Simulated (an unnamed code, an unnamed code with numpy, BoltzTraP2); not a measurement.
# Sr2SeO (invented, started as CuAu-ordered zincblende): band edges, effective masses and transport, part 2 of 2

Aim: where do the bands of Sr2SeO (invented, started as CuAu-ordered zincblende) have their extrema, how heavy are electrons and holes, and what Seebeck coefficient follows?

unnamed code; DFT LDA, scalar-relativistic, plane waves, PAW.

So far, gap on the ground-state mesh (eV): step 2 (a first look on a coarse mesh) 1.51; step 3 (rough relaxation) 1.50; step 4 (relaxing the structure, k-mesh 6×6×6) 1.59; step 6 (tighter thresholds) 1.60. The relaxed cell has a = 4.833, c = 4.057 Å (conventional setting).

### 8. Effective masses

The curvature is taken from levels at small steps around each extremum, in 13 directions and at two step lengths.

input.yaml reads:

```yaml
crystal:
  lattice:
    - [4.8327060854, 0.0, 0.0]
    - [0.0, 4.8327060854, 0.0]
    - [0.0, 0.0, 4.0573022502]
  atoms:
    - { symbol: O, position: [0.0, 0.0, 0.0] }
    - { symbol: Se, position: [0.5, 0.5, 0.5] }
    - { symbol: Sr, position: [0.0, 0.5, -6.9929e-05] }
    - { symbol: Sr, position: [0.5, 0.0, 1.000069929] }
kpoints:
  mp_grid: { grid: [6, 6, 8] }
hamiltonian:
  xc: lda
scf:
  occupations: { method: gaussian, width: 0.01 }
  n_extra_bands: 10
output:
  eigenvalues: true
  eigenstates:
    kpoints:
      - [0.0, 0.0, 0.0]
      - [0.006153192, 0.0, 0.0]
      - [0.0, 0.006153192, 0.0]
      - [0.0, 0.0, 0.005165918]
      - [0.004350964, 0.004350964, 0.0]
      - [0.004350964, -0.004350964, 0.0]
      - [0.004350964, 0.0, 0.003652855]
      - [0.004350964, 0.0, -0.003652855]
      [... 151 more points cut here ...]
checkpoint:
  read: start.run
  write: ck
  compress: false
  write_wavefunctions: false
  write_every: 100000
```

The run is started by

```sh
$ dft run input.yaml --threads 2 --pin off --max-ram 5120MiB --backend cpu --events-out ev --progress --plain --runs-dir out
```

The job ended after 17 s (2 threads of Intel Xeon Platinum 8559C (Emerald Rapids), shared host; peak memory 0.54 GiB; 34 s of CPU time).

Numbers from this step:

* gap: 1.595 eV
* least direct gap at the extrema: 1.595 eV

Principal masses from central differences at 0.008 and 0.03 1/Å; none where several bands meet, where no mass tensor could be fitted or where the gap at the point is too small for a parabola. Band extrema:

```csv
band,point,k1,k2,k3,valleys in the zone,degeneracy,E - E_VBM (eV),direct gap there (eV),m1 (m_e),m2 (m_e),m3 (m_e),DOS mass of one valley (m_e),conductivity mass (m_e),non-parabolicity (1/eV)
conduction,Γ,0,0,0,1,1,1.595,1.595,0.199,0.608,0.608,0.419,0.361,-
valence,Γ,0,0,0,1,2,0,1.595,-,-,-,-,-,-
valence,Z,0,0,-0.5,1,2,-0.0384,3.379,-,-,-,-,-,-
```

Cartesian directions of the cell. Directional masses, by row:

```
      band  point  branch from the edge  offset from the edge (eV)  m along 100 (m_e)  m along 010 (m_e)  m along 001 (m_e)  m along 110 (m_e)  m along 101 (m_e)  m along 011 (m_e)  m along 111 (m_e)
conduction      Γ                     1                          0              0.608              0.608              0.199              0.608                0.3                0.3              0.361
   valence      Γ                     1                          0               1.41               1.41                6.8              0.699               2.35               2.35              0.996
   valence      Γ                     2                          0              0.287              0.287                6.8               0.36              0.551              0.551              0.526
   valence      Γ                     3                     0.0802               1.43               1.43              0.529               1.43              0.774              0.774              0.911
   valence      Z                     1                          0               2.28               2.28                  -              0.649               4.41               4.41              0.956
   valence      Z                     2                          0              0.365              0.365                  -              0.604              0.692              0.692              0.844
```

Band alignment, in eV, zero at the valence-band maximum:

```
              energy (eV)
conduction Γ         1.59
   valence Γ         0.00
   valence Γ         0.00
   valence Γ        -0.08
   valence Z        -0.04
   valence Z        -0.04
```

The refined gap is 1.595 eV, within a few meV of the value on the ground-state mesh.

### 9. Boltzmann transport at constant relaxation time

Boltzmann transport with one relaxation time: doping only moves the chemical potential, and τ drops out of the Seebeck and Hall coefficients.

This step: DFT LDA, scalar-relativistic, plane waves, PAW (unnamed code with numpy post-processing).

This step gave:

```yaml
hole_density_of_states_mass_at_300_k: 3.72 m_e, all valleys
electron_density_of_states_mass_at_300_k: 0.428 m_e, all valleys; rough where light
gap_used: 1.595 eV
```

Rigid bands, constant relaxation time; rows that the mesh does not resolve are left out; y agrees with x. Transport, by row, the first 40 of 48 rows:

```csv
T (K),"doping (cm^-3, + holes)",mu - E_VBM (eV),S x (uV/K),S z (uV/K),sigma/tau x (1/(Ω m s)),sigma/tau z (1/(Ω m s)),kappa_e/tau x (W/(m K s)),kappa_e/tau z (W/(m K s)),S² sigma/tau x (W/(m K² s)),S² sigma/tau z (W/(m K² s)),"R_H, B along z (cm³/C)",Lorenz number (1e-8 V²/K²),conductivity mass (m_e),minority/majority carriers,mean S with tau ~ 1/DOS (uV/K)
300,-1.00e21,2.272,-15.7,-16.9,3.06e19,9.14e19,2.23e14,6.71e14,7.51e9,2.62e10,-0.00622,2.44,0.554,1.20e-39,-6.2
300,-3.00e20,1.931,-32.8,-31.8,1.08e19,3.23e19,7.76e13,2.33e14,1.16e10,3.26e10,-0.0208,2.4,0.471,2.10e-33,-16.6
300,-1.00e20,1.765,-61.7,-60.1,3.94e18,1.22e19,2.72e13,8.37e13,1.50e10,4.40e10,-0.0626,2.29,0.421,4.00e-30,-34.9
300,-3.00e19,1.668,-119.6,-118.3,1.26e18,3.96e18,7.89e12,2.46e13,1.80e10,5.54e10,-0.208,2.08,0.392,5.80e-28,-81.6
300,-1.00e19,1.617,-195.8,-194.5,4.30e17,1.36e18,2.51e12,7.85e12,1.65e10,5.14e10,-0.625,1.93,0.381,1.30e-26,-151
300,-3.00e18,1.577,-291.9,-290.8,1.30e17,4.12e17,7.33e11,2.29e12,1.11e10,3.48e10,-2.09,1.87,0.378,1.90e-25,-244
300,-1.00e18,1.546,-384.2,-383.2,4.34e16,1.38e17,2.42e11,7.58e11,6.41e9,2.02e10,-6.26,1.85,0.377,1.90e-24,-335.5
300,-1.00e17,1.485,-581.5,-580.7,4.35e15,1.38e16,2.41e10,7.54e10,1.47e9,4.64e9,-62.6,1.84,0.376,2.00e-22,-532.4
300,1.00e17,0.1938,885.2,846.2,3.98e15,8.47e13,2.11e10,8.05e8,3.12e9,60700000,45.9,1.78,1.05,2.00e-22,816.6
300,1.00e18,0.1342,686.9,648,3.98e16,8.46e14,2.11e11,8.05e9,1.88e10,3.55e8,4.59,1.78,1.05,2.00e-24,618.3
300,3.00e18,0.1057,592.3,553.8,1.20e17,2.53e15,6.33e11,2.41e10,4.19e10,7.76e8,1.53,1.78,1.05,2.20e-25,523.9
300,1.00e19,0.0743,488.8,451.7,3.98e17,8.35e15,2.11e12,8.04e10,9.52e10,1.70e9,0.456,1.78,1.05,2.00e-26,421
300,3.00e19,0.0452,394.9,361.8,1.20e18,2.44e16,6.32e12,2.40e11,1.86e11,3.19e9,0.15,1.78,1.05,2.10e-27,328.9
300,1.00e20,0.0114,293.6,274.3,3.98e18,7.49e16,2.10e13,7.85e11,3.43e11,5.64e9,0.0431,1.78,1.05,1.70e-28,233.2
300,3.00e20,-0.024,204.3,222.4,1.19e19,1.95e17,6.34e13,2.18e12,4.96e11,9.65e9,0.0129,1.8,1.06,1.50e-29,156.4
300,1.00e21,-0.0781,114.5,188.3,3.81e19,7.05e17,2.22e14,5.81e12,5.00e11,2.50e10,0.00305,1.95,1.1,5.50e-31,82.3
600,-1.00e21,2.268,-31.3,-32.7,3.05e19,9.12e19,4.35e14,1.31e15,2.98e10,9.77e10,-0.00621,2.39,0.556,5.50e-20,-12.4
600,-3.00e20,1.924,-64.2,-62.6,1.07e19,3.20e19,1.46e14,4.40e14,4.41e10,1.25e11,-0.0209,2.29,0.475,1.40e-16,-34.1
600,-1.00e20,1.751,-115.2,-112.8,3.86e18,1.18e19,4.92e13,1.49e14,5.12e10,1.51e11,-0.0627,2.11,0.432,1.20e-14,-73.3
600,-3.00e19,1.638,-195.5,-193.2,1.21e18,3.76e18,1.43e13,4.37e13,4.63e10,1.41e11,-0.209,1.95,0.41,3.60e-13,-146.3
600,-1.00e19,1.566,-282.2,-280,4.10e17,1.28e18,4.66e12,1.43e13,3.27e10,1.00e11,-0.627,1.88,0.403,4.40e-12,-230
600,-3.00e18,1.498,-383,-380.8,1.24e17,3.87e17,1.39e12,4.26e12,1.81e10,5.61e10,-2.09,1.85,0.4,5.40e-11,-329.6
600,-1.00e18,1.439,-476.9,-474.6,4.13e16,1.29e17,4.61e11,1.42e12,9.39e9,2.91e10,-6.27,1.84,0.399,5.00e-10,-423.1
600,-1.00e17,1.319,-674.9,-672.7,4.13e15,1.29e16,4.61e10,1.41e11,1.88e9,5.85e9,-62.7,1.84,0.399,5.10e-8,-621
600,1.00e17,0.4511,968.1,1040,3.64e15,9.50e13,3.49e10,1.56e9,3.41e9,1.03e8,36.2,1.62,1.15,5.10e-8,916
600,1.00e18,0.332,769.7,841.2,3.63e16,9.50e14,3.49e11,1.56e10,2.15e10,6.73e8,3.62,1.62,1.15,5.10e-10,717.6
600,3.00e18,0.2751,675,746.6,1.09e17,2.85e15,1.05e12,4.68e10,4.97e10,1.59e9,1.21,1.62,1.15,5.70e-11,623
600,1.00e19,0.2127,571.3,643.1,3.63e17,9.51e15,3.49e12,1.56e11,1.19e11,3.93e9,0.361,1.62,1.15,5.10e-12,519.4
600,3.00e19,0.1554,476.9,549.2,1.09e18,2.86e16,1.05e13,4.66e11,2.48e11,8.61e9,0.12,1.62,1.15,5.60e-13,425.2
600,1.00e20,0.0914,373.8,447.9,3.62e18,9.56e16,3.50e13,1.53e12,5.05e11,1.92e10,0.0357,1.63,1.15,4.90e-14,323.1
600,3.00e20,0.0298,280.9,358.6,1.08e19,2.93e17,1.06e14,4.48e12,8.48e11,3.76e10,0.0116,1.65,1.16,4.90e-15,232.6
600,1.00e21,-0.0489,183.5,262.9,3.46e19,1.08e18,3.57e14,1.47e13,1.16e12,7.44e10,0.00331,1.73,1.2,3.20e-16,139.6
900,-1.00e21,2.26,-46.5,-48.6,3.01e19,9.05e19,6.26e14,1.90e15,6.53e10,2.14e11,-0.00619,2.33,0.561,2.70e-13,-18.8
900,-3.00e20,1.911,-93,-91.7,1.05e19,3.15e19,2.05e14,6.21e14,9.11e10,2.65e11,-0.0209,2.18,0.483,8.20e-11,-53.2
900,-1.00e20,1.726,-157.4,-154.8,3.76e18,1.14e19,6.83e13,2.07e14,9.31e10,2.74e11,-0.0628,2.02,0.446,2.70e-9,-107.8
900,-3.00e19,1.592,-246.8,-244,1.17e18,3.59e18,2.01e13,6.13e13,7.10e10,2.14e11,-0.21,1.91,0.428,5.00e-8,-192.2
900,-1.00e19,1.494,-336.9,-334,3.93e17,1.21e18,6.66e12,2.03e13,4.46e10,1.35e11,-0.629,1.87,0.423,5.30e-7,-280.6
900,-3.00e18,1.396,-438.9,-436.1,1.18e17,3.66e17,1.99e12,6.06e12,2.28e10,6.96e10,-2.1,1.85,0.421,6.30e-6,-382
900,-1.00e18,1.31,-533,-530.3,3.95e16,1.22e17,6.71e11,2.02e12,1.12e10,3.43e10,-6.29,1.86,0.42,5.70e-5,-476
900,-1.00e17,1.131,-720.7,-727.9,3.99e15,1.23e16,1.47e11,2.06e11,2.07e9,6.51e9,-61.8,2.74,0.419,0.0057,-673.5
```

Mean of the diagonal. Table of Seebeck coefficient by p-type doping:

| p-type doping (cm^-3) | 300 K (μV/K) | 600 K (μV/K) | 900 K (μV/K) |
| --- | --- | --- | --- |
| 1.0e17 | 872 | 992 | 755 |
| 1.0e18 | 674 | 794 | 838 |
| 3.0e18 | 580 | 699 | 748 |
| 1.0e19 | 476 | 595 | 644 |
| 3.0e19 | 384 | 501 | 550 |
| 1.0e20 | 287 | 398 | 446 |
| 3.0e20 | 210 | 307 | 352 |
| 1.0e21 | 139 | 210 | 251 |

The density of states has structure finer than the step of the table below, so its rows give means over 0.1 eV, whole bins alone (the curve runs from -1.5 to 3.08 eV). Peaks (eV: height): -1.48: 6.98, -1.36: 7.32, -0.48: 7.61.

Table of density of states by energy, zero at the valence-band maximum; means over each step:

```
energy (eV)  density of states (states/eV/cell)
       -1.4                                6.50
       -1.3                                6.30
       -1.2                                5.22
       -1.1                                4.37
       -1.0                                3.01
       -0.9                                2.89
       -0.8                                3.07
       -0.7                                4.32
       -0.6                                5.35
       -0.5                                6.96
       -0.4                                6.16
       -0.3                                4.76
       -0.2                                3.03
       -0.1                                1.98
        0.0                               0.373
        0.1                                   0
        0.2                                   0
        0.3                                   0
        0.4                                   0
        0.5                                   0
        0.6                                   0
        0.7                                   0
        0.8                                   0
        0.9                                   0
        1.0                                   0
        1.1                                   0
        1.2                                   0
        1.3                                   0
        1.4                                   0
        1.5                                   0
        1.6                              0.0156
        1.7                              0.0626
        1.8                              0.0988
        1.9                               0.131
        2.0                               0.162
        2.1                               0.194
        2.2                               0.226
        2.3                               0.258
        2.4                               0.295
        2.5                               0.334
        2.6                               0.388
        2.7                               0.455
        2.8                               0.569
        2.9                               0.682
        3.0                               0.817
```

Settings: bands on 12×12×14 points, 1445 star functions (5 a point), sums on 70×70×81; no shift of the gap.

The thermal density-of-states mass of electrons, 0.43 mₑ, agrees with 0.42 mₑ from the curvature and the valley count.

### 10. BoltzTraP2

BoltzTraP2 reads the same dense bands, as an independent check.

This step: DFT LDA, scalar-relativistic, plane waves, PAW; rigid bands, constant relaxation time (BoltzTraP2 26.3.1).

The run is started by

```sh
$ btp2 -vv -n 2 interpolate -m 10 -e -0.2 -E 0.2 boltztrap.boltztrap
$ btp2 -vv -n 2 integrate interpolation.bt2 300:801:250
```

It took 6 s on 2 threads; peak memory 0.62 GiB.

Resolved: 1.6 or more steps of the interpolation mesh to the thermal or Fermi wavevector, and some 400 points in the thermal shell; interpolated between the rows of .condtens and .halltens to the stated doping; y agrees with x. Transport, by row:

```csv
T (K),"doping (cm^-3, + holes)",mu - E_VBM (eV),S x (uV/K),S z (uV/K),sigma/tau x (1/(Ω m s)),sigma/tau z (1/(Ω m s)),kappa_e/tau x (W/(m K s)),kappa_e/tau z (W/(m K s)),"R_H xyz, B along z (cm³/C)",resolved by the mesh
300,-1.00e21,2.272,-15,-10.9,3.04e19,8.87e19,2.25e14,6.85e14,-0.00626,yes
300,-3.00e20,1.931,-32.7,-28.5,1.07e19,3.28e19,7.83e13,2.30e14,-0.021,no
300,-1.00e20,1.766,-61.7,-63.3,3.98e18,1.22e19,2.73e13,8.33e13,-0.062,no
300,-3.00e19,1.668,-119.4,-123.2,1.25e18,3.91e18,8.08e12,2.37e13,-0.21,no
300,-1.00e19,1.617,-192.8,-196.1,4.32e17,1.31e18,2.56e12,7.89e12,-0.621,no
300,-1.00e18,1.546,-379.8,-388.9,4.41e16,1.30e17,2.50e11,7.01e11,-6.16,no
300,1.00e18,0.1343,687.3,646.8,3.95e16,8.47e14,2.05e11,8.10e9,4.64,yes
300,1.00e19,0.0744,489.2,451,3.95e17,8.36e15,2.06e12,8.15e10,0.461,yes
300,3.00e19,0.0452,395,361.5,1.19e18,2.44e16,6.21e12,2.43e11,0.152,yes
300,1.00e20,0.0114,293.1,275.1,3.97e18,7.48e16,2.08e13,7.93e11,0.0437,yes
300,3.00e20,-0.0241,203.3,223.6,1.19e19,1.95e17,6.34e13,2.19e12,0.0131,yes
300,1.00e21,-0.0785,114.5,189.3,3.79e19,7.14e17,2.24e14,5.86e12,0.00315,yes
550,-1.00e21,2.269,-28.3,-28.9,3.04e19,9.06e19,4.01e14,1.22e15,-0.00622,yes
550,-3.00e20,1.925,-59,-56.7,1.07e19,3.22e19,1.36e14,4.07e14,-0.0209,yes
550,-1.00e20,1.754,-107.3,-105.5,3.89e18,1.19e19,4.57e13,1.39e14,-0.0623,yes
550,-3.00e19,1.645,-185.3,-184.8,1.22e18,3.77e18,1.34e13,4.02e13,-0.208,no
550,-1.00e19,1.576,-270.2,-271.3,4.14e17,1.27e18,4.38e12,1.31e13,-0.625,yes
550,-1.00e18,1.459,-463.7,-465.9,4.18e16,1.28e17,4.34e11,1.28e12,-6.23,yes
550,1.00e18,0.2971,759.1,824,3.69e16,9.08e14,3.28e11,1.45e10,3.73,yes
550,1.00e19,0.1877,560.9,626.3,3.69e17,9.09e15,3.30e12,1.46e11,0.373,yes
550,3.00e19,0.1351,466.4,532.7,1.10e18,2.73e16,9.92e12,4.35e11,0.124,yes
550,1.00e20,0.0762,363.4,432.5,3.67e18,9.11e16,3.32e13,1.43e12,0.0366,yes
550,3.00e20,0.019,270.8,345.6,1.09e19,2.78e17,1.00e14,4.12e12,0.0118,yes
550,1.00e21,-0.0555,174.4,253,3.51e19,1.03e18,3.40e14,1.34e13,0.00332,yes
800,-1.00e21,2.263,-41.3,-43.1,3.02e19,9.05e19,5.65e14,1.72e15,-0.0062,yes
800,-3.00e20,1.915,-83.6,-81.9,1.06e19,3.17e19,1.87e14,5.63e14,-0.0209,yes
800,-1.00e20,1.736,-144.5,-142.3,3.80e18,1.16e19,6.21e13,1.88e14,-0.0626,yes
800,-3.00e19,1.609,-231.6,-230.1,1.18e18,3.63e18,1.83e13,5.50e13,-0.209,yes
800,-1.00e19,1.52,-320.6,-319.8,4.00e17,1.22e18,6.05e12,1.81e13,-0.626,yes
800,-1.00e18,1.355,-516.2,-515.9,4.02e16,1.23e17,6.02e11,1.79e12,-6.26,yes
800,1.00e18,0.4767,803.6,880.1,3.36e16,1.14e15,4.07e11,1.98e10,3.49,yes
800,1.00e19,0.3178,605.3,682.4,3.36e17,1.14e16,4.09e12,1.91e11,0.349,yes
800,3.00e19,0.2416,510.8,588,1.01e18,3.43e16,1.23e13,5.73e11,0.116,yes
800,1.00e20,0.1572,407.5,484.7,3.34e18,1.15e17,4.10e13,1.91e12,0.0347,yes
800,3.00e20,0.0774,314.1,391.1,9.94e18,3.52e17,1.23e14,5.69e12,0.0114,yes
800,1.00e21,-0.0195,214.7,288.6,3.21e19,1.26e18,4.10e14,1.91e13,0.00332,yes
```

Where its mesh resolves the carriers it lies within 3 µV/K of the own sums, in the mean over directions.

### 11. Summary of results

```
gap                                                      : 1.595 eV, direct
valence-band maximum                                     : Γ
conduction-band minimum                                  : Γ
electron masses (mₑ)                                     : 0.199, 0.608, 0.608
hole masses along [100], from the top branch down (mₑ)   : 1.41, 0.287, 1.43
hole masses along [001], from the top branch down (mₑ)   : 6.8, 6.8, 0.529
Seebeck coefficient at 300 K, n-type 1e19 cm⁻³ (x, y, z) : -196, -196, -194 µV/K
Seebeck coefficient at 300 K, p-type 1e19 cm⁻³ (x, y, z) : 489, 489, 452 µV/K
```

What this shows: Sr2SeO (invented, started as CuAu-ordered zincblende) has a direct gap of 1.60 eV at this level, from Γ to Γ, with conductivity masses of 0.36 mₑ (from the curvature) for electrons and 1.1 mₑ (thermal average) for holes. The conduction valley is strongly anisotropic: its heaviest mass is 3.1 times its lightest. The valence top is 2-fold degenerate, so holes have several branches whose masses depend on direction. At 1e20 cm⁻³ and 300 K the power factor over τ is larger for holes, by a factor of 9.3; equal relaxation times are assumed, which favours heavy bands. BoltzTraP2 and the finer own interpolation differ by 0 µV/K in the median over 7 shared points, 2 at most. Between 1e17 and 1e18 cm⁻³ the Seebeck coefficient of holes falls by 198 µV/K, the (k/e) ln 10 = 198 µV/K a decade of a non-degenerate gas. Semilocal functionals usually give gaps that are too small, and light masses that are too light along with them. Spin–orbit coupling is left out, which can shift and split bands of the heavier elements. The structure was built on a prototype and is not known to exist; its stability against other structures was not tested. Heavy hole masses rest on level differences of a few meV, which the changing plane-wave count disturbs at this cutoff; they can be off by a quarter.

[Launcher and loader lines and one remark on files are left out of these logs.]

[Logs are printed without paths, hosts, clocks, repeated set-up lines and the standing remarks that a program may print on its own settings, such as how far it seeks lower states.]

[Hosts, paths, dates, database ids (printed as entryN), source tags and the programs' standing remarks are cut or masked in the printed files.]
